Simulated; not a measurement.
## A failed many-body run on Zr2CO2/Zr2CO2 (MXene bilayer)

What is wrong with this input for Zr2CO2/Zr2CO2 (MXene bilayer)?

Program: an electronic-structure code. Level of theory: G0W0 on LDA, plane waves, PAW; PAW set soft_1. Results are calculated unless marked as measured.

### 1. Starting point

The cell holds 10 atoms: 2 C, 4 Zr and 4 O. Its edges and angles: a = 3.313 Å, b = 3.313 Å, c = 44.100 Å, α = 90.0°, β = 90.0°, γ = 120.0°. Regions: layer 1 (Zr2CO2), 5 atoms (1 C, 2 Zr and 2 O); layer 2 (Zr2CO2), 5 atoms (1 C, 2 Zr and 2 O). Vacuum lies along c.

The structure was relaxed with LDA. The runs that relaxed it are not among those shown. The Coulomb interaction is cut off across the vacuum.

### 2. First try

input.yaml

```yaml
crystal:
  lattice:
    - [3.3134823961, 0.0, 0.0]
    - [-1.6567411981, 2.86955993, 0.0]
    - [0.0, 0.0, 44.1]
  atoms:
    - { symbol: C, position: [0.0, 0.0, 0.4326138314] }
    - { symbol: Zr, position: [0.3333333333, 0.6666666667, 0.4638190082] }
    - { symbol: Zr, position: [0.6666666667, 0.3333333333, 0.4014638174] }
    - { symbol: O, position: [0.6666666667, 0.3333333333, 0.4825166756] }
    - { symbol: O, position: [0.3333333333, 0.6666666667, 0.3817450274] }
    - { symbol: C, position: [0.0, 0.0, 0.5673861686] }
    - { symbol: Zr, position: [0.3333333333, 0.6666666667, 0.5985361826] }
    - { symbol: Zr, position: [0.6666666667, 0.3333333333, 0.5361809918] }
    - { symbol: O, position: [0.6666666667, 0.3333333333, 0.6182549726] }
    - { symbol: O, position: [0.3333333333, 0.6666666667, 0.5174833244] }
  periodic: [true, true, false]
kpoints:
  mp_grid: { grid: [3, 3, 1] }
hamiltonian:
  xc: lda
  pseudopotentials: { kind: paw, paw: { folder: soft_1 }, xc_functional: pbe }
scf:
  occupations: { method: fermi_dirac, width: 2.0 }
gw:
  n_empty_bands: 442
  ecut_chi: 60
  qp_bands: [v3, c3]
  qp_kpoints: band_edges
  screening: { model: contour_deformation }
```

The run is started by

```sh
dft run input.yaml --threads 8 --pin off --max-ram 17510MiB --backend cpu --events-out ev --progress --plain --runs-dir out
```

Numbers of over 12 decimals in the logs are rounded to 6 here.

The program printed:

```text
band count auto-derived: 208 (N_el = 80.0; filled up to band 40; 50 by the electrons, moments and atoms)
Engine: dft, aarch64-unknown-linux-gnu
Pseudopotentials: kind: paw
Pseudopotential: C, paw, valence charge 4, recommended cutoff 420 eV (normal), soft_1/C.paw
Pseudopotential: Zr, paw, valence charge 12, recommended cutoff 420 eV (normal), soft_1/Zr.paw
Pseudopotential: O, paw, valence charge 6, recommended cutoff 420 eV (normal), soft_1/O.paw
Functional definition: SPW92
  exchange = slater_x
  correlation = pw_c
Crystal: 10 atoms, lattice volume = 419.313 Å³
Basis set: ecut = 420 eV, 8307 PW (Γ)
Bands: 208, of which v1, the nominal top of the filled ones, is band 40 counted from 1 (39 counted from 0)
Symmetry: 12 space group operations
Space group: P-3m1 (ITA 164), of the structure as read, at distance tolerance 7.5e-5 Å
k-points: 3 of 9
Non-local potential: C, projectors of the file, l = 0: 2, l = 1: 2, l = 2: 1
Non-local potential: Zr, projectors of the file, l = 0: 3, l = 1: 2, l = 2: 2, l = 3: 1
Non-local potential: O, projectors of the file, l = 0: 2, l = 1: 2, l = 2: 1
PAW form: soft (Blöchl's): semilocal exchange-correlation on the pseudo side does not see the compensation charge
PAW frozen core: C, regenerated for the run's functional, and the local potential with it (the file was generated under x = pbe(κ = 0.804, μ = 0.219515), c = pbe(β = 0.066725))
PAW frozen core: Zr, regenerated for the run's functional, and the local potential with it (the file was generated under x = pbe(κ = 0.804, μ = 0.219515), c = pbe(β = 0.066725))
PAW frozen core: O, regenerated for the run's functional, and the local potential with it (the file was generated under x = pbe(κ = 0.804, μ = 0.219515), c = pbe(β = 0.066725))
PAW one-centre angular grid: C, 110 points (default); XC on 64 Gauss nodes
PAW one-centre angular grid: Zr, 590 points (default); XC on 64 Gauss nodes
PAW one-centre angular grid: O, 110 points (default); XC on 64 Gauss nodes
Initial density: superposition of atomic densities (neutral atoms: chi_scale 0, normalization atom)
Initial wavefunctions: pseudopotential atomic-orbital guess
Functional: x = slater, c = lda
SCF iter   1: F=—  HF=-19057.689486 eV  |F-HF|=—  |Δ(HF+E_count)|=         —  Δρ=6.60e-2  dr2=2.32e1  ethr=3.10e-3  ⟨swp⟩=19.3  Hψ=6108  notcnv=0
preconditioner: auto → LDOS  [metal: Δε(μ)=3.297 eV  Ē_g=37.142 eV  σ=2.000 eV  W_gap=0.39  n_scr=28 (ndim 8)  ℏωp=15.4 eV  f_vac=0.686  D(μ)=3.02/eV (n_scr^D=16)  β→1.0]
SCF iter   2: F=—  HF=-19053.339475 eV  |F-HF|=—  |Δ(HF+E_count)|=    4.35e0  Δρ=4.07e-2  dr2=5.88e0  ethr=3.10e-3  ⟨swp⟩=3.0  Hψ=906  notcnv=0
SCF iter   3: F=—  HF=-19052.086390 eV  |F-HF|=—  |Δ(HF+E_count)|=    1.25e0  Δρ=5.13e-3  dr2=1.53e-1  ethr=3.10e-3  ⟨swp⟩=2.0  Hψ=717  notcnv=0
SCF iter   4: F=—  HF=-19052.046407 eV  |F-HF|=—  |Δ(HF+E_count)|=   4.00e-2  Δρ=1.05e-3  dr2=7.52e-3  ethr=1.91e-4  ⟨swp⟩=3.7  Hψ=1097  notcnv=0
SCF iter   5: F=—  HF=-19052.044563 eV  |F-HF|=—  |Δ(HF+E_count)|=   1.84e-3  Δρ=1.59e-4  dr2=2.26e-4  ethr=9.40e-6  ⟨swp⟩=3.0  Hψ=1182  notcnv=0
SCF iter   6: F=—  HF=-19052.044572 eV  |F-HF|=—  |Δ(HF+E_count)|=   9.07e-6  Δρ=4.52e-5  dr2=1.31e-5  ethr=2.83e-7  ⟨swp⟩=3.3  Hψ=1153  notcnv=0
SCF iter   7: F=—  HF=-19052.044572 eV  |F-HF|=—  |Δ(HF+E_count)|=   6.83e-7  Δρ=1.21e-5  dr2=7.54e-7  ethr=1.64e-8  ⟨swp⟩=3.7  Hψ=1173  notcnv=0
SCF iter   8: F=-19052.044571 eV  HF=-19052.044571 eV  |F-HF|=1.78e-8  |Δ(HF+E_count)|=   3.21e-7  Δρ=2.41e-6  dr2=4.22e-8  ethr=1.25e-10  ⟨swp⟩=19.7  Hψ=5506  notcnv=0
Error: refused after 8 iterations: slab_electrons_in_vacuum = 1.09e-3 (threshold 1.00e-6); electrons that its smearing lays highest leave the slab for the vacuum on both its sides, from a quarter of the vector that does not repeat out to the cut: the least energy of a wave there at their k-point stands 19.2 eV under their level, and 1.09e-3 e/Å² of theirs stand a quarter out or further, so that the energy and levels can hang on that vector's length. Under a cutoff below the recommended one the basis itself can leave a density there or draw electrons out: first raise basis.ecutwfc. Narrow scf.occupations.width, or fill by another scf.occupations.method. [rest of the remark cut]
```

The job ended after 4.8 s (8 threads of Arm Neoverse V2, shared host; peak memory 0.95 GiB).

**Diagnosis.**

Residual by cycle:

cycle, log10 residual and a bar from the least value:
```
        1        1.4 ##############################
        2        0.8 ############################
        3       -0.8 #######################
        4       -2.1 ##################
        5       -3.6 #############
        6       -4.9 #########
        7       -6.1 ####
        8       -7.4
```

The run ended with an error.

After 8 cycles the residual stands at 4.2e-8.

The program's message: “Error: refused after 8 iterations: slab_electrons_in_vacuum = 1.09e-3 (threshold 1.00e-6); electrons that its smearing lays highest leave the slab for the vacuum on both its sides, from a quarter of t …”

The fault: smeared occupations of electronvolts. A wide smearing fills conduction states and empties valence ones, so the start is no longer the insulator.

### 3. A better input

Now the one-shot GW correction: screening in the RPA, then the self-energy of the levels asked for. This step takes PAW set soft_1 files.

Changes to input.yaml since step 2:

```diff
@@ -18,3 +18,3 @@
 kpoints:
-  mp_grid: { grid: [3, 3, 1] }
+  mp_grid: { grid: [6, 6, 1] }
 hamiltonian:
@@ -23,6 +23,7 @@
 scf:
-  occupations: { method: fermi_dirac, width: 2.0 }
+  occupations: { method: fixed }
+  convergence: { dr2_threshold: 1.0e-10 }
 gw:
-  n_empty_bands: 442
-  ecut_chi: 60
+  n_empty_bands: 388
+  ecut_chi: 55.0
   qp_bands: [v3, c3]
```

The program printed:

```text
[...]
Crystal: 10 atoms, lattice volume = 419.313 Å³
Basis set: ecut = 420 eV, 8307 PW (Γ)
Bands: 50, of which v1, the nominal top of the filled ones, is band 40 counted from 1 (39 counted from 0)
[... 1 set-up line as in the run before ...]
[...]
k-points: 7 of 36
[...]
SCF iter   1: F=—  HF=-19042.381035 eV  |F-HF|=—  |Δ(HF+E_count)|=         —  Δρ=9.27e-2  dr2=4.60e1  ethr=3.10e-3  ⟨swp⟩=7.3  Hψ=1891  notcnv=0  defer=54
[...]
SCF iter  16: F=-19029.947437 eV  HF=-19029.947437 eV  |F-HF|=6.37e-10  |Δ(HF+E_count)|=  2.18e-10  Δρ=3.78e-8  dr2=4.01e-12  ethr=1.00e-12  ⟨swp⟩=20.3  Hψ=1806  notcnv=0
SCF 1 converged in 16 iterations: F = -19029.947437 eV  dr2 = 4.01e-12
[...]
NSCF: frozen V_eff on 7 k-points
G₀W₀ screening: q 1/7
[... further progress lines ...]
SCF converged after 16 iterations
Free energy (F): -19029.947437 eV
[...]
0    38     -5.4647   -18.3981     1.8411   -16.9005  0.7387    -5.1238    -5.1212  root
     0    39     -5.4421   -18.4995     1.8697   -16.9750  0.7388    -5.0995    -5.0969  root
     0    40     -5.4421   -18.4995     1.8697   -16.9750  0.7388    -5.0995    -5.0969  root
     0    41     -3.7972   -11.0478    -4.6998   -16.8924  0.7529    -2.5972    -2.6524  root
     0    42     -3.7972   -11.0478    -4.6998   -16.8924  0.7529    -2.5972    -2.6524  root
     0    43     -3.5823   -11.2482    -4.7394   -17.1515  0.7486    -2.3566    -2.4185  root
     1    38     -6.2756   -17.6006     1.6610   -16.2418  0.7341    -5.9759    -5.9733  root
     1    39     -6.2004   -20.0085     2.7840   -17.4179  0.7315    -6.0080    -6.0070  root
[...]
6    40     -7.5386   -20.1788     3.1798   -17.1216  0.7067    -7.4165    -7.4159  root
     6    41     -3.6096   -11.3635    -4.6995   -17.2371  0.7491    -2.3731    -2.4355  root
     6    42     -3.4238   -11.2978    -4.9011   -17.3888  0.7442    -2.1642    -2.2339  root
     6    43     -2.5214   -10.1356    -5.2835   -16.5704  0.7301    -1.3002    -1.3701  root
[key lines of the parts left out:]
Fermi energy:    -5.442050 eV
```

It took 1.8 min on 8 threads; peak memory 4.8 GiB.

Numbers from this step:

```yaml
bands_summed: 428
plane_waves_in_the_screening_matrix: 329
q_points_in_the_mesh: 36
g0w0_gap_on_the_mesh: 1.451 eV
k_of_the_valence_top: 0, 0, 0
k_of_the_conduction_bottom: 0, -0.5, 0
starting_gap_on_the_mesh: 0.8085 eV
z_at_the_valence_top: 0.7388
z_at_the_conduction_bottom: 0.7541
least_direct_g0w0_gap_on_the_computed_points: 2.444 eV
```

The gap on the mesh goes from 0.81 eV to 1.45 eV, a correction of +0.64 eV. Between the two edge states, bare exchange in place of the xc potential would open the gap by 6.16 eV, and correlation takes back 5.51 eV.

### 4. Outcome

```
first try  : crashed after 4.8 s
better run : G0W0 gap on the mesh 1.45 eV (6×6×1 mesh, 388 empty bands, screening to 55 eV, PAW set soft_1 files)
```

The second run differs in: mesh, empty bands, screening cutoff (eV) and smearing (eV). Bands and cutoff are finite, so the gap is not at the basis limit. The miss can reach some tenths of an eV and take either sign; the mesh is an error of its own. Here neighbouring layers have come within bonding distance, so this is no stack of separate sheets. The mesh in the plane is coarse for a sheet; gap and any exciton binding can still move on denser ones. The many-body steps are scalar-relativistic: spin-orbit coupling is not in them.

[Paths, hosts, dates, memory and timing lines, banners, echoed tables and standing remarks are left out of the program output.]

[Logs are printed without paths, hosts, clocks, repeated set-up lines and the standing remarks that a program may print on its own settings, such as how far it seeks lower states.]

[Runs of the session that timed out or met a known fault of the program may be left out.]

[Cells called generated may have been cut or substituted from an entry of the Crystallography Open Database or the Materials Project.]

[Hosts, paths, dates, database ids (printed as entryN), source tags and the programs' standing remarks are cut or masked in the printed files.]
